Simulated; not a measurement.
# 2H-GdCl2 monolayer in a perpendicular field, part 2 of 2

Aim: how the 2H-GdCl2 monolayer screens a field along its normal, and what the field does to its bands. A positive field points along +c.

Plane-wave DFT, PBE-D3(BJ), built-in PAW.

So far. Step 2 (Relaxation): The lattice constant a goes from 3.818 to 3.768 Å.

### Step 3. Single point, field 0

A sawtooth potential applies the field, turning back in the middle of the vacuum. With the dipole correction the typed value is the field outside the slab. The induced dipole is small, so the SCF threshold is tight.

The cell differs from the one that the last finished run ended in (c 38.574 → 21.462 Å).

input.yaml

```yaml
crystal:
  lattice:
    - [3.7677348871, 0.0, 0.0]
    - [-1.8838674435, 3.2629541269, 0.0]
    - [0.0, 0.0, 21.4615120563]
  atoms:
    - { symbol: Cl, position: [0.3333333333, 0.6666666667, 0.4193553547], spin: 0.01 }
    - { symbol: Gd, position: [0.0, 0.0, 0.5], spin: 7.12 }
    - { symbol: Cl, position: [0.3333333333, 0.6666666667, 0.5806446453], spin: 0.01 }
magnetization:
  spin_polarized: true
kpoints:
  mp_grid: { grid: [12, 12, 1] }
  band_path:
    path: [[0, 0, 0], [0.5, 0, 0], [0.33333333, 0.33333333, 0], [0, 0, 0]]
    npoints: 16
hamiltonian:
  xc: pbe
  dispersion: d3bj
scf:
  occupations: { method: fermi_dirac, width: 0.02585 }
  convergence: { dr2_threshold: 1.0e-10 }
efield:
  axis: 3
  dipole_correction: true
  ramp_position: 0.97
  ramp_width: 0.06
  amplitude: 0
output:
  dos: { projected: true, e_range: [-6, 5] }
  write_potential: true
  write_density: true
  volumetric_format: npy
  elf: true
```

On the command line:

```sh
$ dft run input.yaml --threads 2 --pin off --max-ram 3072MiB --backend cpu --events-out ev --progress --plain --runs-dir out
```

Numbers of over 12 decimals in the logs are rounded to 6 here.

What it wrote:

```text
Gd: projections on atomic orbitals take those of the free atom [Kr 4d10] 4f7 5s2 5p6 5d1 6s2, of charge +0.00 (hamiltonian.pseudopotentials.projection_atoms); the dataset's partial waves leave at most 2.5e-4 of an orbital's norm unspanned inside its sphere
[...]
Crystal: 3 atoms, lattice volume = 263.847 Å³
Basis set: ecut = 420 eV, 5171 PW (Γ)
Bands: 24, of which v1, the nominal top of the filled ones, is band 16 counted from 1 (15 counted from 0)
Symmetry: 6 space group operations
k-points: 19 of 144 (time reversal used)
[...]
Starting moments: Σ|m| = 7.14 μB on 3 of 3 sites
[...]
SCF iter   1: F=—  HF=-11496.932580 eV  |F-HF|=—  |Δ(HF+E_count)|=         —  Δρ=1.05e-2 (↑6.96e-3 ↓1.05e-2)  dr2=1.02e0  dr2_m=8.95e-2  M=7.334 μB ∫|m|=7.370 μB  β_m=1.00  ethr=3.10e-3  p=0.000 e·Å  D=2.18e-14 V/Å  ΔV_dip=-0.00 eV  dr2_dipole=1.78e-9  V_vac-E_F(+/−)=5.12/5.12 eV  ⟨swp⟩=7.8  Hψ=4793  notcnv=0
[...]
efield: sawtooth ramp at fractional position 0.9700 (set: `efield.ramp_position`, or a place that a band, a saddle search or an elastic batch's reference lends), width 0.0600; the density the first Hamiltonian is built on has a dipole p = 0.000 e·Å; the dipole correction subtracts the counter field D = 2.18e-14 V/Å, which shifts the + side's vacuum level by -0.00 eV against the − side's; the planar-averaged density in the ramp window peaks in size at 4.9e-8 e/Å³
[...]
SCF iter   2: F=—  HF=-11497.319729 eV  |F-HF|=—  |Δ(HF+E_count)|=   3.87e-1  Δρ=4.65e-3 (↑3.81e-3 ↓4.65e-3)  dr2=2.71e-1  dr2_m=6.60e-3  M=7.495 μB ∫|m|=7.539 μB  β_m=0.46  ethr=3.10e-3  p=-0.000 e·Å  D=-1.02e-6 V/Å  ΔV_dip=0.00 eV  dr2_dipole=1.78e-11  V_vac-E_F(+/−)=4.60/4.60 eV  ⟨swp⟩=2.5  Hψ=1783  notcnv=0  defer=14
density mixer auto → msr1: a metal under ldos (density of states about μ 2.68 of a free-electron gas's, 12 screened modes)
SCF iter   3: F=—  HF=-11497.830762 eV  |F-HF|=—  |Δ(HF+E_count)|=   5.11e-1  Δρ=2.42e-3 (↑2.42e-3 ↓1.96e-3)  dr2=1.89e-2  dr2_m=5.08e-3  M=7.586 μB ∫|m|=7.647 μB  β_m=0.72  ethr=8.46e-4  p=0.000 e·Å  D=6.16e-7 V/Å  ΔV_dip=-0.00 eV  dr2_dipole=3.50e-12  V_vac-E_F(+/−)=4.22/4.22 eV  ⟨swp⟩=3.1  Hψ=1810  notcnv=0  defer=14
[...]
SCF iter  15: F=-11497.942481 eV  HF=-11497.942481 eV  |F-HF|=1.27e-11  |Δ(HF+E_count)|=  1.27e-11  Δρ=2.30e-8 (↑1.19e-8 ↓2.30e-8)  dr2=1.99e-12  dr2_m=2.65e-13  M=7.809 μB ∫|m|=7.866 μB  ethr=1.00e-12  p=0.000 e·Å  D=5.83e-8 V/Å  ΔV_dip=-0.00 eV  dr2_dipole=3.83e-14  V_vac-E_F(+/−)=4.32/4.32 eV  ⟨swp⟩=4.4  Hψ=2291  notcnv=0
SCF 1 converged in 15 iterations: F = -11497.942481 eV  dr2 = 1.99e-12
[...]
the search or the solves at the SCF's close seem to have found levels that the self-consistency loop had missed (the run counts 2). By its estimate they hold under 1e-12 electrons; where the run keeps them, the occupations were computed again with them
[...]
NSCF: frozen V_eff on 49 k-points
efield: sawtooth ramp at fractional position 0.9700 (kept from the solve that this one continues, or follows in the run), width 0.0600; the density the first Hamiltonian is built on has a dipole p = 0.000 e·Å; the dipole correction subtracts the counter field D = 5.83e-8 V/Å, which shifts the + side's vacuum level by -0.00 eV against the − side's; the planar-averaged density in the ramp window peaks in size at 4.8e-8 e/Å³
SCF converged after 15 iterations
Magnetization: 7.8087 μB (19.9043 up, 12.0957 down)
Absolute magnetization: 7.8645 μB (∫|ρ↑−ρ↓|, with the PAW one-centre terms)
[...]
Per-site moments (μB) at R_I (Å): [(0.011194, 1.146680), (7.138972, 1.146680), (0.011194, 1.146680)]
Free energy (F): -11497.942481 eV
[...]
Internal energy: -11497.932442 eV  (E = F + TS)
E sigma→0 (E₀):  -11497.937461 eV
Entropy (-TS):   -0.010039 eV (-3.346 meV/atom)
Fermi energy:    -0.526606 eV
Dipole field:    D = -0.000000 V/Å  (p = -0.000000 e·Å, saw-weighted, corrected)
Work function:   Φ+ = 4.3174 eV   Φ− = 4.3174 eV
Levels:          The Fermi level and band energies are counted from a zero that moves with the ramp; work functions are not
[...]
--- Band table (eV; the first three rows and the last of 38) ---
  k-point 0 ↑: bands = [... 12 lower, -5.5576, -5.5145, -5.0193, -5.0193, -4.7289, -4.5911, -4.5911, -0.3302, ... 4 higher]
  k-point 1 ↑: bands = [... 12 lower, -5.5456, -5.5266, -5.1486, -4.9905, -4.8017, -4.6430, -4.6072, -0.3927, ... 4 higher]
  k-point 2 ↑: bands = [... 12 lower, -5.5528, -5.5179, -5.3950, -4.9892, -4.9233, -4.7800, -4.6586, -0.5988, ... 4 higher]
  k-point 18 ↓: bands = [... 12 lower, -0.4330, -0.4123, -0.4118, -0.3734, -0.3486, -0.2989, -0.2581, 1.4135, ... 4 higher]
```

The job ended after 56 s (2 threads of Arm Neoverse N1, shared host; peak memory 0.62 GiB).

The column dr2 measures how far the density is from self-consistency, as an energy; F and HF (Harris–Foulkes) agree once it is small.

This step gave:

- energy at zero smearing: -11497.9375 eV
- total moment: 7.809 μB
- site moments: 0.01119, 7.139, 0.01119 μB
- work function, upper face: 4.317 eV
- dipole along the normal: -2.49e-7 e·Å

Running mean over a fixed 2.5 Å (it still follows the layers) of the planar mean; the ramp of the sawtooth is left out. Table of electron's electrostatic potential energy less the Fermi level by z:

| z (Å) | electron's electrostatic potential energy less the Fermi level (eV) |
| --- | --- |
| 3.0 | 4.32 |
| 3.5 | 4.32 |
| 4.0 | 4.32 |
| 4.5 | 4.32 |
| 5.0 | 4.32 |
| 5.5 | 4.32 |
| 6.0 | 4.31 |
| 6.5 | 4.25 |
| 7.0 | 3.96 |
| 7.5 | 2.66 |
| 8.0 | 0.575 |
| 8.5 | -1.25 |
| 9.0 | -3.34 |
| 9.5 | -6.14 |
| 10.0 | -7.92 |
| 10.5 | -7.85 |
| 11.0 | -7.88 |
| 11.5 | -7.86 |
| 12.0 | -5.93 |
| 12.5 | -3.13 |
| 13.0 | -1.12 |
| 13.5 | 0.737 |
| 14.0 | 2.80 |
| 14.5 | 3.99 |
| 15.0 | 4.26 |
| 15.5 | 4.31 |
| 16.0 | 4.32 |
| 16.5 | 4.32 |
| 17.0 | 4.32 |
| 17.5 | 4.32 |
| 18.0 | 4.32 |

The density of states has structure finer than the step of the table below, so its rows give means over 0.2 eV, whole bins alone (the curve runs from -6 to 1.99 eV). Peaks (eV: height): total -5.28: 31.8, -5.09: 39.6, -4.95: 37.5, -4.46: 18.3, 0.12: 63.1, 0.18: 38.8, 0.26: 47.1; up -5.94: 5.99, -5.48: 8.13, -5.28: 24.7, -5.20: 14.0, -5.09: 38.5, -4.95: 35.3, -4.29: 10.9; down -4.90: 13.7, -4.46: 13.3, 0.12: 62.7, 0.18: 38.6, 0.26: 47.1.

Density of states against energy, zero at the Fermi level; means over each step; values in states/eV a cell:

| energy (eV) | total | up | down |
| --- | --- | --- | --- |
| -5.8 | 5.13 | 2.13 | 3.00 |
| -5.6 | 7.94 | 5.41 | 2.53 |
| -5.4 | 9.43 | 6.13 | 3.30 |
| -5.2 | 14.5 | 12.0 | 2.49 |
| -5.0 | 19.9 | 17.8 | 2.12 |
| -4.8 | 8.21 | 4.00 | 4.21 |
| -4.6 | 5.81 | 2.82 | 3.00 |
| -4.4 | 11.5 | 5.45 | 6.01 |
| -4.2 | 6.33 | 4.96 | 1.37 |
| -4.0 | 0.336 | 0.336 | 0 |
| -3.8 | 0 | 0 | 0 |
| -3.6 | 0 | 0 | 0 |
| -3.4 | 0 | 0 | 0 |
| -3.2 | 0 | 0 | 0 |
| -3.0 | 0 | 0 | 0 |
| -2.8 | 0 | 0 | 0 |
| -2.6 | 0 | 0 | 0 |
| -2.4 | 0 | 0 | 0 |
| -2.2 | 0 | 0 | 0 |
| -2.0 | 0 | 0 | 0 |
| -1.8 | 0 | 0 | 0 |
| -1.6 | 0 | 0 | 0 |
| -1.4 | 0 | 0 | 0 |
| -1.2 | 0 | 0 | 0 |
| -1.0 | 0 | 0 | 0 |
| -0.8 | 0 | 0 | 0 |
| -0.6 | 0.481 | 0.481 | 0 |
| -0.4 | 2.38 | 2.38 | 0 |
| -0.2 | 1.27 | 1.27 | 0 |
| 0.0 | 6.83 | 0.724 | 6.10 |
| 0.2 | 36.0 | 0.154 | 35.8 |
| 0.4 | 1.75 | 0 | 1.75 |
| 0.6 | 0 | 0 | 0 |
| 0.8 | 0 | 0 | 0 |
| 1.0 | 0.584 | 0 | 0.584 |
| 1.2 | 1.44 | 0 | 1.44 |
| 1.4 | 1.67 | 0 | 1.67 |
| 1.6 | 1.12 | 0.162 | 0.961 |
| 1.8 | 1.29 | 1.01 | 0.275 |

Projected DOS per atom over height of the atomic layer and energy from the Fermi level. Layers: Cl Gd Cl from below.

Values in states/eV, 22 rows by 3 columns, each cell a mean:
```
 0.1  0.9  0.1
 0.1  1.3  0.1
 0.0  0.9  0.0
 0.0  0.0  0.0
 0.0  9.1  0.0
 0.1 10.5  0.1
 0.1  1.7  0.1
 0.0  0.1  0.0
 0.0  0.0  0.0
 0.0  0.0  0.0
 0.0  0.0  0.0
 0.0  0.0  0.0
 0.0  0.0  0.0
 0.0  0.0  0.0
 0.0  0.0  0.0
 0.0  0.0  0.0
 0.4  0.2  0.4
 4.1  1.7  4.1
 2.6  2.1  2.6
 1.6 13.4  1.6
 2.8  3.8  2.8
 2.2  1.2  2.2
```
Columns: height of the atomic layer (Å) from 9 to 12.5; rows upwards: energy from the Fermi level (eV) from -5.96 to 1.96.

Projected DOS per atom, spin up over height of the atomic layer and energy from the Fermi level. Layers: Cl Gd Cl from below.

Values in states/eV, 22 rows by 3 columns, each cell a mean:
```
 0.1  0.7  0.1
 0.0  0.0  0.0
 0.0  0.0  0.0
 0.0  0.0  0.0
 0.0  0.0  0.0
 0.1  0.6  0.1
 0.1  1.7  0.1
 0.0  0.1  0.0
 0.0  0.0  0.0
 0.0  0.0  0.0
 0.0  0.0  0.0
 0.0  0.0  0.0
 0.0  0.0  0.0
 0.0  0.0  0.0
 0.0  0.0  0.0
 0.0  0.0  0.0
 0.4  0.2  0.4
 1.9  1.4  1.9
 0.9  1.8  0.9
 0.8 13.2  0.8
 1.5  3.3  1.5
 1.0  0.7  1.0
```
Columns: height of the atomic layer (Å) from 9 to 12.5; rows upwards: energy from the Fermi level (eV) from -5.96 to 1.96.

Projected DOS per atom, spin down over height of the atomic layer and energy from the Fermi level. Layers: Cl Gd Cl from below.

Ten even steps from '_' (0.0 states/eV) to '@' (9.9 states/eV), each cell a mean:
```
______
__..__
______
______
__@@__
__@@__
______
______
______
______
______
______
______
______
______
______
______
::__::
..__..
______
..__..
..__..
```
Columns: height of the atomic layer (Å) from 9 to 12.5; rows upwards: energy from the Fermi level (eV) from -5.96 to 1.96.

Deep bands are left out, so band numbers here count from the lowest band kept and differ from the log's. The electronic bands at the labelled points (eV, zero at the Fermi level; # counts the bands kept):

| point | up #14 | up #15 | up #16 | up #17 | down #7 | down #8 | down #9 | down #10 |
| --- | --- | --- | --- | --- | --- | --- | --- | --- |
| Γ | 0.20 | 1.60 | 1.67 | 1.67 | -0.02 | 0.17 | 0.17 | 0.24 |
| halfway | -0.33 | 2.17 | 2.47 | 2.47 | 0.07 | 0.14 | 0.16 | 0.16 |
| M | -0.54 | 2.77 | 3.38 | 3.84 | 0.08 | 0.13 | 0.15 | 0.20 |
| halfway | -0.27 | 2.87 | 3.18 | 3.70 | 0.09 | 0.12 | 0.13 | 0.19 |
| K | 0.10 | 2.41 | 3.32 | 3.57 | 0.09 | 0.11 | 0.11 | 0.15 |
| halfway | -0.34 | 1.99 | 2.70 | 3.03 | 0.09 | 0.11 | 0.14 | 0.18 |
| Γ | 0.20 | 1.60 | 1.67 | 1.67 | -0.02 | 0.17 | 0.17 | 0.24 |

Spin density in the ca plane at fractional y = 0.667, with atoms of Cl within 0.2 Å of it.

Values in units of 1e-2 e/Å³, 6 rows by 16 columns, each cell a mean:
```
 0.0  0.0  0.0  0.0  0.0  0.0  0.1  0.5  5.2  7.0  0.8  0.1  0.0  0.0  0.0  0.0
 0.0  0.0  0.0  0.0  0.0  0.0  0.1  0.4  4.4  5.9  0.7  0.1  0.0  0.0  0.0  0.0
 0.0  0.0  0.0  0.0  0.0  0.0  0.2  0.1  1.5  2.1  0.1  0.2  0.0  0.0  0.0  0.0
 0.0  0.0  0.0  0.0  0.0  0.0  0.6 -0.3 -0.2  0.1 -0.7  0.7  0.1  0.0  0.0  0.0
 0.0  0.0  0.0  0.0  0.0  0.0  0.5 -0.3  0.1  0.5 -0.5  0.5  0.1  0.0  0.0  0.0
 0.0  0.0  0.0  0.0  0.0  0.0  0.1  0.2  2.4  3.2  0.3  0.1  0.0  0.0  0.0  0.0
```
Columns run along c (16.0 Å, from fractional 0.09 to 0.83 of the cell), rows up along a (3.8 Å). Atoms in or near the plane, at fractional coordinates: Cl at (0.42, 0.33), Cl at (0.58, 0.33).

Valence density in the ca plane at fractional y = 0.667, with atoms of Cl within 0.2 Å of it. It is the smooth field of the valence electrons, not physical close to the nuclei.

Ten even steps from '0' (0.0 e/Å³) to '9' (1.6 e/Å³), each cell a mean:
```
00000000000000000000000122100000000000000000
00000000000000000000000122100000000000000000
00000000000000000000000112100000000000000000
00000000000000000012221111112221000000000000
00000000000000000147762100125774100000000000
00000000000000000279895100159898200000000000
00000000000000000396396200159369300000000000
00000000000000000279994100149997200000000000
00000000000000000135652100124663100000000000
00000000000000000001111111111111000000000000
```
Columns run along c (16.0 Å, from fractional 0.09 to 0.83 of the cell), rows up along a (3.8 Å). Atoms in or near the plane, at fractional coordinates: Cl at (0.42, 0.33), Cl at (0.58, 0.33).

ELF of down spins in the ca plane at fractional y = 0.667, with atoms of Cl within 0.2 Å of it. It is the smooth field of the valence electrons, not physical close to the nuclei.

Ten even steps from '0' (0.00) to '9' (0.88), each cell a mean:
```
00000000000000000112210244201221100000000000
00000000000000000000000366300000000000000000
00000000000000000133420133102343100000000000
00000000000000013678874100147887631000000000
00000000000000136899998410389999863100000000
00000000000000147998789621699789974200000000
00000000000000248996479722798469985200000000
00000000000000147998799611699889974100000000
00000000000000135899997300379999863100000000
00000000000000013578873111136887531000000000
```
Columns run along c (16.0 Å, from fractional 0.09 to 0.83 of the cell), rows up along a (3.8 Å). Atoms in or near the plane, at fractional coordinates: Cl at (0.42, 0.33), Cl at (0.58, 0.33).

The work function of the upper face is 4.32 eV.

### Step 4. Single point, field 0.1 V/Å

input.yaml, as its differences from that of step 3:

```diff
@@ -27,5 +27,4 @@
   ramp_width: 0.06
-  amplitude: 0
+  amplitude: 0.1
 output:
-  dos: { projected: true, e_range: [-6, 5] }
   write_potential: true
@@ -33,2 +32 @@
   volumetric_format: npy
-  elf: true
```

What it wrote:

```text
[...]
Crystal: 3 atoms, lattice volume = 263.847 Å³
Basis set: ecut = 420 eV, 5171 PW (Γ)
Bands: 24, of which v1, the nominal top of the filled ones, is band 16 counted from 1 (15 counted from 0)
Symmetry: 6 space group operations
k-points: 19 of 144 (time reversal used)
[...]
Starting moments: Σ|m| = 7.14 μB on 3 of 3 sites
[...]
k-point 1 ↑: bands = [... 12 lower, -5.5459, -5.5269, -5.1497, -4.9920, -4.8013, -4.6419, -4.6068, -0.3931, ... 4 higher]
  k-point 2 ↑: bands = [... 12 lower, -5.5531, -5.5183, -5.3956, -4.9888, -4.9266, -4.7770, -4.6585, -0.5991, ... 4 higher]
  k-point 18 ↓: bands = [... 12 lower, -0.4333, -0.4129, -0.4118, -0.3737, -0.3489, -0.2992, -0.2584, 1.4132, ... 4 higher]
[key lines of the parts left out:]
SCF converged after 15 iterations
Magnetization: 7.8087 μB (19.9043 up, 12.0957 down)
Free energy (F): -11497.944013 eV
Fermi energy:    -0.526901 eV
Dipole field:    D = 0.021019 V/Å  (p = 0.030648 e·Å, saw-weighted, corrected)
```

Elapsed: 54 s, on 2 threads; peak memory 0.62 GiB.

The dipole is 0.0306 e·Å.

### Step 5. Atoms held, field -0.1 V/Å

input.yaml, as its differences from that of step 4:

```diff
@@ -27,3 +27,3 @@
   ramp_width: 0.06
-  amplitude: 0.1
+  amplitude: -0.1
 output:
```

What it wrote:

```text
[...]
Crystal: 3 atoms, lattice volume = 263.847 Å³
Basis set: ecut = 420 eV, 5171 PW (Γ)
Bands: 24, of which v1, the nominal top of the filled ones, is band 16 counted from 1 (15 counted from 0)
Symmetry: 6 space group operations
k-points: 19 of 144 (time reversal used)
[...]
Starting moments: Σ|m| = 7.14 μB on 3 of 3 sites
[...]
k-point 1 ↑: bands = [... 12 lower, -5.5459, -5.5269, -5.1497, -4.9920, -4.8013, -4.6419, -4.6068, -0.3931, ... 4 higher]
  k-point 2 ↑: bands = [... 12 lower, -5.5531, -5.5183, -5.3956, -4.9888, -4.9266, -4.7770, -4.6585, -0.5991, ... 4 higher]
  k-point 18 ↓: bands = [... 12 lower, -0.4333, -0.4129, -0.4118, -0.3737, -0.3489, -0.2992, -0.2584, 1.4132, ... 4 higher]
[key lines of the parts left out:]
SCF converged after 15 iterations
Magnetization: 7.8087 μB (19.9043 up, 12.0957 down)
Free energy (F): -11497.944013 eV
Fermi energy:    -0.526901 eV
Dipole field:    D = -0.021019 V/Å  (p = -0.030648 e·Å, saw-weighted, corrected)
```

The job ended after 54 s (2 threads; peak memory 0.62 GiB).

The dipole is -0.0306 e·Å.

### Step 6. Response, atoms held

This step: plane-wave DFT, PBE-D3(BJ), built-in PAW; response to a field along the normal, atoms held.

The dipoles give the slope, and the difference of two potentials shows where the field is screened.

Numbers from this step:

| Item | Value |
| --- | --- |
| equivalent conductor thickness p/(ε₀AE) | 4.511 Å |
| distance between the outer atoms | 3.462 Å |

Table of dipole of the cell by applied field:

| applied field (V/Å) | dipole of the cell (e·Å) |
| --- | --- |
| -0.1000 | -0.0306 |
| 0.0000 | -2.5e-7 |
| 0.1000 | 0.0306 |

The total moment stays at 7.81 μB for applied field from -0.1 to 0.1 V/Å.

Local field over the applied field, running mean. From the potentials at -0.1 and 0.1 V/Å; running mean over 2.5 Å. Local field over applied field against z:

| z (Å) | local field over applied field |
| --- | --- |
| 4.02 | 1.000 |
| 4.32 | 1.000 |
| 4.77 | 0.999 |
| 5.07 | 0.999 |
| 5.51 | 0.996 |
| 5.81 | 0.991 |
| 6.26 | 0.975 |
| 6.56 | 0.951 |
| 6.86 | 0.910 |
| 7.30 | 0.808 |
| 7.60 | 0.720 |
| 8.05 | 0.575 |
| 8.35 | 0.478 |
| 8.79 | 0.347 |
| 9.09 | 0.276 |
| 9.39 | 0.224 |
| 9.84 | 0.185 |
| 10.13 | 0.179 |
| 10.58 | 0.180 |
| 10.88 | 0.180 |
| 11.33 | 0.179 |
| 11.62 | 0.185 |
| 12.07 | 0.224 |
| 12.37 | 0.276 |
| 12.67 | 0.347 |
| 13.12 | 0.478 |
| 13.41 | 0.575 |
| 13.86 | 0.720 |
| 14.16 | 0.808 |
| 14.61 | 0.910 |
| 14.90 | 0.951 |
| 15.20 | 0.975 |
| 15.65 | 0.991 |
| 15.95 | 0.996 |
| 16.39 | 0.999 |
| 16.69 | 0.999 |
| 17.14 | 1.000 |
| 17.44 | 1.000 |

Electrons, planar mean, per unit field. Induced electron density against z:

| z (Å) | induced electron density (e/Å³ per V/Å) |
| --- | --- |
| 4.5 | 1.1e-6 |
| 5.0 | 4.1e-6 |
| 5.5 | 1.5e-5 |
| 6.0 | 5.5e-5 |
| 6.5 | 1.9e-4 |
| 7.0 | 5.9e-4 |
| 7.5 | 0.00166 |
| 8.0 | 0.00330 |
| 8.5 | 0.00269 |
| 9.0 | 9.1e-4 |
| 9.5 | -1.2e-4 |
| 10.0 | -4.6e-4 |
| 10.5 | 9.0e-5 |
| 11.0 | -1.0e-4 |
| 11.5 | 5.2e-4 |
| 12.0 | 2.5e-5 |
| 12.5 | -0.00101 |
| 13.0 | -0.00284 |
| 13.5 | -0.00320 |
| 14.0 | -0.00154 |
| 14.5 | -5.5e-4 |
| 15.0 | -1.7e-4 |
| 15.5 | -4.9e-5 |
| 16.0 | -1.4e-5 |
| 16.5 | -3.7e-6 |
| 17.0 | -1.0e-6 |

By hand: between -0.1 and 0.1 V/Å the dipole changes by 0.06130 e·Å, a slope of 0.3065 e·Å²/V. A perfect conductor of thickness t has p = ε₀AEt, so t = 180.95 × 0.3065 / 12.294 = 4.51 Å (e/ε₀ = 180.95 V·Å, A in Å²).

The induced dipole is that of a conductor 4.51 Å thick.

### Step 7. Summary of results

| Property | Result |
| --- | --- |
| gap without field | none |
| work function, upper face | 4.32 eV |
| equivalent conductor thickness, atoms held | 4.51 Å |

In words: The induced dipole equals that of a perfect conductor 4.51 Å thick, while the outer atoms lie 3.46 Å apart. There is no gap over 0.03 eV, with or without the field. For an open d or f shell that can be the fault of a semilocal functional without a Hubbard term. The magnetic order is the one reached from the typed start; other orders were not compared. Spin-orbit coupling is left out, which matters for the bands of elements this heavy.

[Logs are printed without paths, hosts, clocks, repeated set-up lines and the standing remarks that a program may print on its own settings, such as how far it seeks lower states.]

[Hosts, paths, dates, database ids (printed as entryN), source tags and the programs' standing remarks are cut or masked in the printed files.]

[Maps of the electrostatic potential energy from the program leave out the sawtooth potential of an applied field or a dipole correction, so their vacuum need not be flat; planar profiles and work functions include it.]

[The density of states shown here was stored with 400 of the rows of the run's finer table, so its peaks can read low, often by over a quarter, or be missed, and its means over a window can be off by a tenth or more.]
